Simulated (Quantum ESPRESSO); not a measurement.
# germanene, 1 layer: a series in biaxial strain, part 3 of 6

Aim: how the results for germanene, 1 layer change with biaxial strain.

Quantum ESPRESSO 7.5; plane-wave DFT, PBE, GBRV ultrasoft pseudopotentials.

So far. Step 3 (Relaxation with pw.x, -4 %): The relaxation lowers the energy by 5 meV an atom. Step 4 (Ground state, -4 %): By band count these two levels touch or overlap: there is no gap, and they are no band edges.

## (6) Bands along a path, -4 %

Bands along a path place the edges.

m0.bands.in reads:

```
&control
  prefix = 'm0.bands'
  outdir = './out'
  pseudo_dir = './pseudo'
  calculation = 'bands'
/
&system
  ibrav = 0
  nat = 2
  ntyp = 1
  ecutwfc = 40
  ecutrho = 200
  occupations = 'smearing'
  smearing = 'fd'
  degauss = 0.002
  nbnd = 20
/
&electrons
  conv_thr = 1e-07
  mixing_beta = 0.4
  electron_maxstep = 120
  mixing_mode = 'plain'
/
ATOMIC_SPECIES
  Ge  72.6300  ge_pbe_v1.4.uspp.F.UPF
CELL_PARAMETERS angstrom
  3.87855840864000 0.00000000000000 0.00000000000000
  -1.93927920480000 3.35893011168000 0.00000000000000
  0.00000000000000 0.00000000000000 15.69000000000000
ATOMIC_POSITIONS crystal
  Ge  0.666666666700 0.333333333300 0.475962783200
  Ge  0.333333333300 0.666666666700 0.524037216800
K_POINTS crystal_b
4
  0.0000000000 0.0000000000 0.0000000000 12
  0.5000000000 0.0000000000 0.0000000000 12
  0.3333333333 0.3333333333 0.0000000000 12
  0.0000000000 0.0000000000 0.0000000000 1
```

The run is started by

```sh
cp -r out/m0.scf.save out/m0.bands.save
cp out/m0.scf.xml out/m0.bands.xml
OMP_NUM_THREADS=1 mpirun -n 4 pw.x -nk 4 -in m0.bands.in > m0.bands.out
```

Output:

```text
[banner, memory and clock lines left out]
Program PWSCF v.7.5 starts

          URL

     Atomic positions and unit cell read from directory:
     ./out/m0.bands.save/

     Message from routine setup:
     using ibrav=0 with symmetry is DISCOURAGED, use correct ibrav instead

     G-vector sticks info

     bravais-lattice index     =            0
     lattice parameter (alat)  =       7.3294  a.u.
     unit-cell volume          =    1379.4020 (a.u.)^3
     number of atoms/cell      =            2
     number of atomic types    =            1
     number of electrons       =        28.00
     number of Kohn-Sham states=           20
     kinetic-energy cutoff     =      40.0000  Ry
     charge density cutoff     =     200.0000  Ry
     Exchange-correlation=  SLA  PW   PBX  PBC
                           (   1   4   3   4   0   0   0)

     celldm(1)=   7.329413  celldm(2)=   0.000000  celldm(3)=   0.000000
     celldm(4)=   0.000000  celldm(5)=   0.000000  celldm(6)=   0.000000

     crystal axes: (cart. coord. in units of alat)
               a(1) = (   1.000000   0.000000   0.000000 )
               a(2) = (  -0.500000   0.866025   0.000000 )
               a(3) = (   0.000000   0.000000   4.045317 )

     reciprocal axes: (cart. coord. in units 2 pi/alat)
               b(1) = (  1.000000  0.577350 -0.000000 )
               b(2) = (  0.000000  1.154701  0.000000 )
               b(3) = (  0.000000 -0.000000  0.247199 )

     PseudoPot. # 1 for Ge read from file:
     ./pseudo/ge_pbe_v1.4.uspp.F.UPF
     Pseudo is Ultrasoft + core correction, Zval = 14.0
     Generated by new atomic code, or converted to UPF format
     Using radial grid of  873 points,  6 beta functions with:
                l(1) =   0
                l(2) =   0
                l(3) =   1
                l(4) =   1
                l(5) =   2
                l(6) =   2
     Q(r) pseudized with  8 coefficients,  rinner =    1.400   1.400   1.400
                                                       1.400   1.400

     atomic species   valence    mass     pseudopotential
     Ge               14.00    72.63000     Ge( 1.00)

     12 Sym. Ops., with inversion, found

   Cartesian axes

     site n.     atom                  positions (alat units)
         1        Ge     tau(   1) = (   0.5000000   0.2886751   1.9254206  )
         2        Ge     tau(   2) = (  -0.0000000   0.5773503   2.1198969  )

     number of k points=    37  Fermi-Dirac smearing, width (Ry)=  0.0020
                       cart. coord. in units 2pi/alat
        k(    1) = (   0.0000000   0.0000000   0.0000000), wk =   0.0540541
        k(    2) = (   0.0416667   0.0240563   0.0000000), wk =   0.0540541
        k(    3) = (   0.0833333   0.0481125   0.0000000), wk =   0.0540541
        k(    4) = (   0.1250000   0.0721688   0.0000000), wk =   0.0540541
        k(    5) = (   0.1666667   0.0962250   0.0000000), wk =   0.0540541
        k(    6) = (   0.2083333   0.1202813   0.0000000), wk =   0.0540541
        k(    7) = (   0.2500000   0.1443376   0.0000000), wk =   0.0540541
        k(    8) = (   0.2916667   0.1683938   0.0000000), wk =   0.0540541
        k(    9) = (   0.3333333   0.1924501   0.0000000), wk =   0.0540541
        k(   10) = (   0.3750000   0.2165064   0.0000000), wk =   0.0540541
        k(   11) = (   0.4166667   0.2405626   0.0000000), wk =   0.0540541
        k(   12) = (   0.4583333   0.2646189   0.0000000), wk =   0.0540541
        k(   13) = (   0.5000000   0.2886751   0.0000000), wk =   0.0540541
        k(   14) = (   0.4861111   0.3127314   0.0000000), wk =   0.0540541
        k(   15) = (   0.4722222   0.3367877   0.0000000), wk =   0.0540541
        k(   16) = (   0.4583333   0.3608439   0.0000000), wk =   0.0540541
        k(   17) = (   0.4444444   0.3849002   0.0000000), wk =   0.0540541
        k(   18) = (   0.4305556   0.4089564   0.0000000), wk =   0.0540541
        k(   19) = (   0.4166667   0.4330127   0.0000000), wk =   0.0540541
        k(   20) = (   0.4027778   0.4570690   0.0000000), wk =   0.0540541
        k(   21) = (   0.3888889   0.4811252   0.0000000), wk =   0.0540541
        k(   22) = (   0.3750000   0.5051815   0.0000000), wk =   0.0540541
        k(   23) = (   0.3611111   0.5292377   0.0000000), wk =   0.0540541
        k(   24) = (   0.3472222   0.5532940   0.0000000), wk =   0.0540541
        k(   25) = (   0.3333333   0.5773503   0.0000000), wk =   0.0540541
        k(   26) = (   0.3055556   0.5292377   0.0000000), wk =   0.0540541
        k(   27) = (   0.2777778   0.4811252   0.0000000), wk =   0.0540541
        k(   28) = (   0.2500000   0.4330127   0.0000000), wk =   0.0540541
        k(   29) = (   0.2222222   0.3849002   0.0000000), wk =   0.0540541
        k(   30) = (   0.1944444   0.3367877   0.0000000), wk =   0.0540541
        k(   31) = (   0.1666667   0.2886751   0.0000000), wk =   0.0540541
        k(   32) = (   0.1388889   0.2405626   0.0000000), wk =   0.0540541
        k(   33) = (   0.1111111   0.1924501   0.0000000), wk =   0.0540541
        k(   34) = (   0.0833333   0.1443376   0.0000000), wk =   0.0540541
        k(   35) = (   0.0555556   0.0962250   0.0000000), wk =   0.0540541
        k(   36) = (   0.0277778   0.0481125   0.0000000), wk =   0.0540541
        k(   37) = (   0.0000000   0.0000000   0.0000000), wk =   0.0540541

     Dense  grid:    66073 G-vectors     FFT dimensions: (  36,  36, 135)

     Smooth grid:    47177 G-vectors     FFT dimensions: (  30,  30, 120)

     The potential is recalculated from file :
     ./out/m0.bands.save/charge-density

     negative rho (up, down):  5.100E-05 0.000E+00
     Starting wfcs are   18 randomized atomic wfcs +    2 random wfcs

     Band Structure Calculation
     Davidson diagonalization with overlap

     ethr =  3.57E-10,  avg # of iterations = 37.9

     End of band structure calculation

          k = 0.0000 0.0000 0.0000 (  5945 PWs)   bands (ev):

   -26.0592 -26.0592 -25.9778 -25.9778 -25.9291 -25.8896 -25.7450 -25.7450
   -25.7085 -25.7085 -13.2718  -5.3827  -1.7169  -1.7169  -0.0518   0.4026
     2.6150   2.6193   2.6636   2.6636

          k = 0.0417 0.0241 0.0000 (  5923 PWs)   bands (ev):

   -26.0599 -26.0599 -25.9775 -25.9764 -25.9289 -25.8887 -25.7479 -25.7476
   -25.7068 -25.7060 -13.2508  -5.3789  -2.0196  -1.7668   0.2326   0.4153
     2.5968   2.6382   2.6670   2.7475

          k = 0.0833 0.0481 0.0000 (  5941 PWs)   bands (ev):

   -26.0618 -26.0615 -25.9770 -25.9724 -25.9281 -25.8857 -25.7547 -25.7540
   -25.7030 -25.7002 -13.1876  -5.3753  -2.6138  -1.9042   0.4515   0.7352
     2.5421   2.7055   2.7362   2.9854

          k = 0.1250 0.0722 0.0000 (  5921 PWs)   bands (ev):

[...]
k = 0.2083 0.1203 0.0000 (  5907 PWs)   bands (ev):

   -26.0700 -26.0664 -25.9811 -25.9515 -25.9261 -25.8635 -25.7824 -25.7779
   -25.6945 -25.6794 -12.7503  -5.8508  -3.9587  -2.5596   0.5383   0.9545
     2.9295   3.1577   3.5882   4.2508

          k = 0.2500 0.1443 0.0000 (  5893 PWs)   bands (ev):

   -26.0724 -26.0662 -25.9851 -25.9437 -25.9277 -25.8519 -25.7915 -25.7841
   -25.6946 -25.6733 -12.5253  -6.3466  -3.9763  -2.7815   0.3892   0.8828
     2.9612   3.4020   3.7674   4.7033

          k = 0.2917 0.1684 0.0000 (  5903 PWs)   bands (ev):

   -26.0742 -26.0647 -25.9900 -25.9362 -25.9307 -25.8392 -25.8000 -25.7887
   -25.6965 -25.6680 -12.2643  -6.9218  -3.8531  -2.9818   0.1407   0.8332
     2.9530   3.6878   3.9834   5.0784

          k = 0.3333 0.1925 0.0000 (  5893 PWs)   bands (ev):

   -26.0756 -26.0617 -25.9959 -25.9345 -25.9295 -25.8265 -25.8074 -25.7914
   -25.6998 -25.6635 -11.9725  -7.5076  -3.6552  -3.1531  -0.1453   0.7456
     3.0049   4.0106   4.2782   5.3335

          k = 0.3750 0.2165 0.0000 (  5883 PWs)   bands (ev):

   -26.0765 -26.0575 -26.0025 -25.9383 -25.9239 -25.8153 -25.8136 -25.7919
   -25.7044 -25.6600 -11.6596  -8.0646  -3.4213  -3.2904  -0.4439   0.6287
     3.1570   4.3597   4.6352   5.4732

          k = 0.4167 0.2406 0.0000 (  5878 PWs)   bands (ev):

   -26.0771 -26.0525 -26.0093 -25.9416 -25.9197 -25.8182 -25.8079 -25.7895
   -25.7094 -25.6574 -11.3475  -8.5574  -3.3906  -3.1856  -0.7287   0.5192
     3.3878   4.6932   5.0364   5.5205

          k = 0.4583 0.2646 0.0000 (  5874 PWs)   bands (ev):

   -26.0774 -26.0478 -26.0152 -25.9437 -25.9171 -25.8211 -25.8049 -25.7851
   -25.7135 -25.6558 -11.0865  -8.9289  -3.4514  -2.9961  -0.9507   0.4449
     3.6363   4.8191   5.4025   5.5592

          k = 0.5000 0.2887 0.0000 (  5880 PWs)   bands (ev):

   -26.0775 -26.0456 -26.0178 -25.9444 -25.9162 -25.8221 -25.8042 -25.7830
   -25.7152 -25.6553 -10.9756  -9.0770  -3.4718  -2.9198  -1.0385   0.4191
     3.7641   4.7532   5.5647   5.6064

          k = 0.4861 0.3127 0.0000 (  5888 PWs)   bands (ev):

   -26.0783 -26.0451 -26.0179 -25.9434 -25.9160 -25.8224 -25.8045 -25.7829
   -25.7165 -25.6542 -10.9680  -9.0789  -3.5487  -2.8831  -1.0397   0.4889
     3.7594   4.7603   5.3538   5.7683

          k = 0.4722 0.3368 0.0000 (  5884 PWs)   bands (ev):

   -26.0803 -26.0440 -26.0181 -25.9405 -25.9155 -25.8232 -25.8054 -25.7826
   -25.7202 -25.6514 -10.9451  -9.0850  -3.7355  -2.8071  -1.0434   0.6892
     3.7419   4.7817   5.1050   5.8544

          k = 0.4583 0.3608 0.0000 (  5900 PWs)   bands (ev):

   -26.0832 -26.0424 -26.0184 -25.9358 -25.9147 -25.8246 -25.8071 -25.7821
   -25.7254 -25.6473 -10.9070  -9.0966  -3.9763  -2.7245  -1.0508   0.9975
     3.7003   4.8172   4.8752   5.8922

          k = 0.4444 0.3849 0.0000 (  5890 PWs)   bands (ev):

   -26.0865 -26.0407 -26.0189 -25.9295 -25.9136 -25.8264 -25.8095 -25.7814
   -25.7314 -25.6428 -10.8536  -9.1156  -4.2390  -2.6411  -1.0636   1.3891
     3.6180   4.7004   4.8667   5.9450

          k = 0.4306 0.4090 0.0000 (  5878 PWs)   bands (ev):

   -26.0899 -26.0390 -26.0195 -25.9219 -25.9122 -25.8287 -25.8128 -25.7806
   -25.7377 -25.6382 -10.7850  -9.1446  -4.5034  -2.5544  -1.0843   1.8428
     3.4860   4.6027   4.9298   6.0128

          k = 0.4167 0.4330 0.0000 (  5894 PWs)   bands (ev):

   -26.0931 -26.0375 -26.0202 -25.9132 -25.9106 -25.8314 -25.8170 -25.7796
   -25.7437 -25.6339 -10.7012  -9.1870  -4.7545  -2.4614  -1.1161   2.3427
     3.3177   4.5786   5.0060   6.0953

          k = 0.4028 0.4571 0.0000 (  5874 PWs)   bands (ev):

   -26.0960 -26.0360 -26.0211 -25.9088 -25.9037 -25.8344 -25.8222 -25.7785
   -25.7493 -25.6301 -10.6022  -9.2465  -4.9808  -2.3600  -1.1622   2.8768
     3.1393   4.6094   5.0946   6.1922

          k = 0.3889 0.4811 0.0000 (  5854 PWs)   bands (ev):

   -26.0984 -26.0346 -26.0222 -25.9068 -25.8937 -25.8377 -25.8281 -25.7772
   -25.7542 -25.6268 -10.4880  -9.3264  -5.1736  -2.2486  -1.2260   2.9737
     3.4347   4.6784   5.1941   6.3017

          k = 0.3750 0.5052 0.0000 (  5866 PWs)   bands (ev):

   -26.1003 -26.0332 -26.0234 -25.9049 -25.8834 -25.8413 -25.8346 -25.7756
   -25.7585 -25.6243 -10.3586  -9.4295  -5.3266  -2.1267  -1.3106   2.8357
     4.0047   4.7749   5.3021   6.4049

          k = 0.3611 0.5292 0.0000 (  5864 PWs)   bands (ev):

   -26.1016 -26.0317 -26.0248 -25.9031 -25.8730 -25.8452 -25.8413 -25.7738
   -25.7623 -25.6224 -10.2142  -9.5569  -5.4360  -1.9940  -1.4174   2.7341
     4.5660   4.8922   5.4148   6.2036

          k = 0.3472 0.5533 0.0000 (  5872 PWs)   bands (ev):

   -26.1024 -26.0300 -26.0264 -25.9018 -25.8630 -25.8493 -25.8477 -25.7715
   -25.7657 -25.6213 -10.0547  -9.7079  -5.5006  -1.8504  -1.5466   2.6729
     5.0238   5.0445   5.5427   5.9140

          k = 0.3333 0.5774 0.0000 (  5862 PWs)   bands (ev):

   -26.1026 -26.0282 -26.0282 -25.9012 -25.8536 -25.8533 -25.8533 -25.7688
   -25.7688 -25.6209  -9.8803  -9.8803  -5.5215  -1.6964  -1.6964   2.6529
     5.1568   5.1568   5.7468   5.8259

          k = 0.3056 0.5292 0.0000 (  5865 PWs)   bands (ev):

   -26.1017 -26.0325 -26.0239 -25.9041 -25.8624 -25.8596 -25.8366 -25.7747
   -25.7614 -25.6223 -10.2733  -9.4872  -5.4450  -2.0447  -1.3590   2.7266
     4.6401   5.0790   5.5798   5.6588

          k = 0.2778 0.4811 0.0000 (  5871 PWs)   bands (ev):

   -26.0992 -26.0376 -26.0183 -25.9122 -25.8718 -25.8591 -25.8238 -25.7804
   -25.7512 -25.6264 -10.7017  -9.0363  -5.2372  -2.4303  -0.9891   2.9212
     4.0506   4.5699   5.1611   5.6857

          k = 0.2500 0.4330 0.0000 (  5889 PWs)   bands (ev):

   -26.0955 -26.0435 -26.0116 -25.9221 -25.8813 -25.8550 -25.8148 -25.7861
   -25.7390 -25.6325 -11.1351  -8.5303  -4.9288  -2.8216  -0.5994   3.1660
     3.5153   4.1140   4.6971   5.1514

          k = 0.2222 0.3849 0.0000 (  5909 PWs)   bands (ev):

   -26.0912 -26.0496 -26.0038 -25.9313 -25.8907 -25.8509 -25.8080 -25.7908
   -25.7265 -25.6403 -11.5515  -7.9737  -4.5453  -3.1923  -0.2109   3.0548
     3.2192   3.9342   4.2700   4.6849

          k = 0.1944 0.3368 0.0000 (  5917 PWs)   bands (ev):

   -26.0864 -26.0553 -25.9957 -25.9392 -25.8999 -25.8498 -25.8020 -25.7928
   -25.7153 -25.6492 -11.9366  -7.3755  -4.1083  -3.5196   0.1424   2.6858
     2.9216   3.8988   3.9560   4.5077

          k = 0.1667 0.2887 0.0000 (  5913 PWs)   bands (ev):

   -26.0814 -26.0600 -25.9880 -25.9460 -25.9083 -25.8534 -25.7954 -25.7903
   -25.7066 -25.6588 -12.2810  -6.7548  -3.7766  -3.6391   0.4123   2.4285
     2.5540   3.5812   3.6742   4.2669

          k = 0.1389 0.2406 0.0000 (  5911 PWs)   bands (ev):

   -26.0763 -26.0631 -25.9819 -25.9522 -25.9157 -25.8608 -25.7876 -25.7839
   -25.7009 -25.6687 -12.5787  -6.1566  -3.9153  -3.1611   0.5558   2.1933
     2.2970   3.3074   3.3630   4.1710

          k = 0.1111 0.1925 0.0000 (  5903 PWs)   bands (ev):

   -26.0713 -26.0643 -25.9779 -25.9585 -25.9214 -25.8696 -25.7783 -25.7753
   -25.6984 -25.6787 -12.8258  -5.6818  -3.8361  -2.7032   0.5770   1.8327
     2.2789   3.0743   3.0971   4.1914

          k = 0.0833 0.1443 0.0000 (  5923 PWs)   bands (ev):

   -26.0667 -26.0637 -25.9763 -25.9650 -25.9254 -25.8780 -25.7680 -25.7657
   -25.6991 -25.6885 -13.0200  -5.4400  -3.4379  -2.2991   0.5293   1.4291
     2.3437   2.8867   2.8873   3.7910

          k = 0.0556 0.0962 0.0000 (  5933 PWs)   bands (ev):

   -26.0628 -26.0619 -25.9765 -25.9712 -25.9277 -25.8844 -25.7575 -25.7562
   -25.7022 -25.6977 -13.1596  -5.3778  -2.7964  -1.9837   0.4664   0.9163
     2.4621   2.7364   2.7500   3.1561

          k = 0.0278 0.0481 0.0000 (  5939 PWs)   bands (ev):

   -26.0602 -26.0601 -25.9773 -25.9759 -25.9288 -25.8883 -25.7488 -25.7484
   -25.7063 -25.7052 -13.2437  -5.3779  -2.1015  -1.7846   0.3094   0.4195
     2.5838   2.6455   2.6705   2.7805

          k = 0.0000 0.0000 0.0000 (  5945 PWs)   bands (ev):

   -26.0592 -26.0592 -25.9778 -25.9778 -25.9291 -25.8896 -25.7450 -25.7450
   -25.7085 -25.7085 -13.2718  -5.3827  -1.7169  -1.7169  -0.0518   0.4026
     2.6150   2.6193   2.6636   2.6636

     XML data file, pseudopotentials, collected wavefunctions

                                        0.00s GPU  (     294 calls)
```

It took 12 s on 4 MPI ranks of Arm Neoverse V1, shared host; peak memory 0.31 GiB; 48 s of CPU time.

Read from the output:

| Property | Result |
| --- | --- |
| gap by band count | 8.57e-9 eV |

Band numbers count within the set of bands kept for display. The electronic bands at the labelled points (eV, zero at the Fermi level; # counts the bands kept):

```csv
point,#1,#2,#3,#4,#5,#6,#7
Γ,-3.70,-0.03,-0.03,1.63,2.09,4.30,4.30
halfway,-4.66,-2.29,-1.10,2.07,2.57,4.64,5.09
M,-7.39,-1.79,-1.24,0.64,2.10,5.45,6.44
halfway,-7.50,-3.07,-0.78,0.57,4.03,5.00,6.26
K,-8.20,-3.84,-0.01,-0.01,4.34,6.84,6.84
halfway,-5.07,-2.09,-1.96,2.10,4.11,4.24,5.26
Γ,-3.70,-0.03,-0.03,1.63,2.09,4.30,4.30
```

The electronic bands as a text plot (rows in eV, shown from -8.0 to 4.3 only):

```
    4.1 |******                    *     *          *************
    3.6 |                         *                     **
    3.1 |                        *                        **
    2.5 |   *************      **                           **
    2.0 |*************   ******                   ***************
    1.5 |*            **                        **              *
    1.0 |               ***                   **
    0.5 |                  *************  ****
    0.0 |****                           **                    ***
   -0.5 | ** ****                  *****  ****            ******
   -1.1 |   *    *****       ******           **        **  **
   -1.6 |    **       ********                  **    **  **
   -2.1 |      *********      ***                 ********
   -2.6 |                        **               **
   -3.1 |                          **         ****
   -3.6 |********                    *********            *******
   -4.1 |        *                                      **
   -4.7 |         **                                  **
   -5.2 |           **                              **
   -5.7 |             **                          **
   -6.2 |               *                       **
   -6.7 |                **                   **
   -7.2 |                  ********         **
   -7.7 |                          *****  **
         Γ                   M           K                      Γ
```

By band count these two levels touch or overlap: there is no gap, and they are no band edges.

(Continued in part 4 of 6.)

[Logs are printed without paths, hosts, clocks, repeated set-up lines and the standing remarks that a program may print on its own settings, such as how far it seeks lower states.]

[Hosts, paths, dates, database ids (printed as entryN), source tags and the programs' standing remarks are cut or masked in the printed files.]

[Maps of the electrostatic potential energy from the unnamed code leave out the sawtooth potential of an applied field or a dipole correction, so their vacuum need not be flat; planar profiles and work functions include it.]
